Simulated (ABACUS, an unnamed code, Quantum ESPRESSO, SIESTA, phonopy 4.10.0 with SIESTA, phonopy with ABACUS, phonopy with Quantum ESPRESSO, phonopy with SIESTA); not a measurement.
# KH3Pb (Pm-3m): zone-centre modes from displaced atoms, part 2 of 2

Is this structure of KH3Pb (Pm-3m) stable at the zone centre, and do the programs agree?

Quantum ESPRESSO 7.5; DFT LDA, scalar-relativistic, plane waves, PseudoDojo norm-conserving pseudopotentials (first level; the others are named where they enter).

So far, highest optical zone-centre mode (no LO-TO term) (cm⁻¹): step 5 (from forces to phonons, Quantum ESPRESSO LDA (own cell)) 335; step 7 (phonopy 4.10.0 with ABACUS) 330.

The structure was built from a prototype and need not be the compound's stable phase.

### 9. Forces on displaced atoms, SIESTA LDA SZP

Strictly confined atomic orbitals (SZP) keep the basis small; forces then carry an error of the basis and a ripple from the real-space grid.

This step: DFT LDA, numerical atomic orbitals (SZP), PseudoDojo norm-conserving pseudopotentials converted to PSML (SIESTA 5.4.2).

Input file forces.py:

```python
import os
import numpy as np
from ase.io import read, write
from ase.units import Rydberg
from ase.calculators.siesta import Siesta
from ase.calculators.siesta.parameters import Species
from glob import glob

def calculator(label):
    return Siesta(label='siesta', directory=label, command='mpirun -n 2 siesta < PREFIX.fdf > PREFIX.out', xc='PW92', basis_set='SZP',
                  energy_shift=0.01 * Rydberg, mesh_cutoff=800 * Rydberg, spin='non-polarized', pseudo_path=os.path.abspath('pseudo'), symlink_pseudos=True,
                  species=[Species(symbol=e, basis_set='SZP', pseudopotential=e + '.psml') for e in ['K', 'Pb', 'H']],
                  fdf_arguments={'kgrid.MonkhorstPack': ['6 0 0 0.0', '0 6 0 0.0', '0 0 6 0.0'], 'SCF.DM.Tolerance': 1e-6, 'MaxSCFIterations': 200, 'SCF.MustConverge': True,
                                 'ElectronicTemperature': '0.01 eV', 'SCF.Mixer.Weight': 0.2, 'SCF.Mixer.History': 8, 'Diag.ParallelOverK': True,
                                 'Grid.CellSampling': ['0.5 0.5 0.0', '0.5 0.0 0.5', '0.0 0.5 0.5']})

forces = []
for name in sorted(glob('POSCAR-*')):
    atoms = read(name, format='vasp')
    atoms.calc = calculator(name.replace('POSCAR', 'disp'))
    forces.append(atoms.get_forces())
    print(name, 'energy', round(atoms.get_potential_energy(), 6), 'eV  largest force', round(float(abs(forces[-1]).max()), 5), 'eV/A', flush=True)
np.save('forces.npy', np.array(forces))
```

Input file POSCAR:

```
K  Pb H 
 1.0000000000000000
     4.4092135000000008    0.0000000000000000    0.0000000000000000
     0.0000000000000000    4.4092135000000008    0.0000000000000000
     0.0000000000000000    0.0000000000000000    4.4092135000000008
 K   Pb  H  
   1   1   3
Direct
  0.0000000000000000  0.0000000000000000  0.0000000000000000
  0.5000000000000000  0.5000000000000000  0.5000000000000000
  0.5000000000000000  0.5000000000000000  0.0000000000000000
  0.5000000000000000  0.0000000000000000  0.5000000000000000
  0.0000000000000000  0.5000000000000000  0.5000000000000000
```

Input file displace.py:

```python
import phonopy
from phonopy.interface.calculator import read_crystal_structure, write_supercells_with_displacements

cell, info = read_crystal_structure('POSCAR', interface_mode='vasp')
ph = phonopy.Phonopy(cell, supercell_matrix=[1, 1, 1], primitive_matrix='P')
ph.generate_displacements(distance=0.01)
write_supercells_with_displacements('vasp', ph.supercell, ph.supercells_with_displacements)
ph.save('phonopy_disp.yaml')
print(len(ph.supercells_with_displacements), 'displaced supercells of', len(ph.supercell), 'atoms')
```

On the command line:

```
python displace.py
python forces.py
```

Numbers from this step:

```
net force left over, by displaced cell : 0, 4.10e-4, 2.30e-4 eV/Å
```

The largest force components lie between 0.0098 and 0.018 eV/Å.

### 10. From forces to phonons, SIESTA LDA SZP

Input file phonons.py:

```python
import numpy as np
import phonopy

ph = phonopy.load('phonopy_disp.yaml', produce_fc=False, is_nac=False)
f = np.load('forces.npy')
ph.forces = f - f.mean(axis=1, keepdims=True)
ph.produce_force_constants()
ph.symmetrize_force_constants()
ph.run_qpoints([[0, 0, 0]])
print('THz', np.round(ph.qpoints.frequencies[0], 3))
ph.set_irreps([0, 0, 0], degeneracy_tolerance=0.05)
ph.show_irreps()
```

On the command line:

```
python phonons.py
```

Numbers from this step:

- highest optical zone-centre mode (no LO-TO term): 330.8 cm⁻¹
- lowest optical zone-centre mode: -851.7 cm⁻¹

No LO-TO term; unit eigenvectors of the mass-weighted matrix. Modes at Γ, with each element's share of the kinetic energy (negative means imaginary):

```
mode  frequency (cm⁻¹)  symmetry  K %  Pb %  H %
   1            -851.7       T1u    0     0  100
   2            -851.7       T1u    0     0  100
   3            -851.7       T1u    0     0  100
   4            -164.5       T2u    0     0  100
   5            -164.5       T2u    0     0  100
   6            -164.5       T2u    0     0  100
   7               0.0       T1u   16    83    1
   8               0.0       T1u   16    83    1
   9               0.0       T1u   16    83    1
  10              58.5       T1u   84    15    2
  11              58.5       T1u   84    15    2
  12              58.5       T1u   84    15    2
  13             330.8       T1u    1     2   97
  14             330.8       T1u    1     2   97
  15             330.8       T1u    1     2   97
```

Displacements in mode 3 (-851.7 cm⁻¹), the largest set to 1:
```
K1   0.00  0.00  0.00
Pb2  0.00  0.00  0.00
H3   0.00 -0.07  1.00
H4   0.00  0.43 -0.17
H5   0.00 -0.07 -0.17
```

Displacements in mode 10 (58.5 cm⁻¹), the largest set to 1:
```
K1   0.10 -0.59  1.00
Pb2 -0.02  0.11 -0.18
H3  -0.06  0.37 -0.23
H4  -0.06  0.14 -0.63
H5  -0.02  0.37 -0.63
```

The highest optical mode goes from 335 cm⁻¹ in the first level to 331 cm⁻¹ in the same cell.

### 11. Side by side: Quantum ESPRESSO LDA PseudoDojo 64 (own cell) and SIESTA LDA SZP

Numbers from this step:

```yaml
root_mean_square_difference: 76.81 cm⁻¹
largest_difference: 130.8 cm⁻¹
```

Optical modes, paired by symmetry label. Frequencies side by side, by row:

```
q (reciprocal lattice)  mode  Quantum ESPRESSO LDA PseudoDojo 64 (own cell) (cm⁻¹)  SIESTA LDA SZP (cm⁻¹)
                 0 0 0     1                                                -982.5                 -851.7
                 0 0 0     2                                                -982.5                 -851.7
                 0 0 0     3                                                -982.5                 -851.7
                 0 0 0     4                                                -85.09                 -164.5
                 0 0 0     5                                                -85.09                 -164.5
                 0 0 0     6                                                -85.09                 -164.5
                 0 0 0    10                                                 44.86                  58.49
                 0 0 0    11                                                 44.86                  58.49
                 0 0 0    12                                                 44.86                  58.49
                 0 0 0    13                                                   335                  330.8
                 0 0 0    14                                                   335                  330.8
                 0 0 0    15                                                   335                  330.8
```

The largest difference on the solved modes is 130.8 cm⁻¹, 13 % of the first level's largest frequency in size, on a mode that goes from 982i to 852i cm⁻¹.

### 12. All levels side by side

Results are set side by side.

Optical modes at the zone centre, no LO-TO term. Levels:

```
                                        level  volume (Å³/atom)  highest (cm⁻¹)  median (cm⁻¹)  lowest optical (cm⁻¹)  imaginary modes
Quantum ESPRESSO LDA PseudoDojo 64 (own cell)             17.14             335          -20.1                 -982.5                6
                     ABACUS LDA PseudoDojo 64             17.14           330.3          -25.9                 -982.7                6
                               SIESTA LDA SZP             17.14           330.8            -53                 -851.7                6
```

The highest mode spans 330.3 to 335.0 cm⁻¹ over the rows.

### 13. Summary of results

```yaml
space_group_after_relaxation: Pm-3m
highest_and_lowest_optical_mode_quantum_espresso_lda_pseudodojo_64_own_cell: 335 and -982 cm⁻¹
highest_and_lowest_optical_mode_abacus_lda_pseudodojo_64: 330 and -983 cm⁻¹
highest_and_lowest_optical_mode_siesta_lda_szp: 331 and -852 cm⁻¹
highest_optical_zone_centre_mode_no_lo_to_term_first_level: 335.0 cm⁻¹
```

In words: With Quantum ESPRESSO LDA the optical modes of KH3Pb at the zone centre run from 982i to 335 cm⁻¹, so the structure is a saddle point at this level. Without the LO-TO term the highest polar mode is the transverse one. In the first level's cell, ABACUS LDA PseudoDojo 64 misses Quantum ESPRESSO LDA PseudoDojo 64 by 0.65 %, and SIESTA LDA SZP, the farthest, misses it by 7.8 % of its largest frequency in size (root mean square). ABACUS LDA PseudoDojo 64 and SIESTA LDA SZP stand 7.5 % apart by the same measure. Imaginary modes count as negative numbers here; near zero a small change of the force constants moves a frequency far, so these shares overstate differences in soft modes and another measure could rank the levels otherwise. Every level has imaginary modes at the zone centre, so this structure is a saddle point. No LO-TO term was added to the displaced-cell results, so polar modes near Γ lack their splitting. These are harmonic frequencies at zero temperature: anharmonic shifts and linewidths and thermal expansion are left out. Spin-orbit coupling is left out, which can matter for the heavy elements here. The unnamed code's run uses PAW files made for PBE under another functional. The structure is a hypothetical one, built on a prototype.

[Host names and launcher messages were left out of these logs when they were recorded.]

[Logs are printed without paths, hosts, clocks, repeated set-up lines and the standing remarks that a program may print on its own settings, such as how far it seeks lower states.]

[Hosts, paths, dates, database ids (printed as entryN), source tags and the programs' standing remarks are cut or masked in the printed files.]
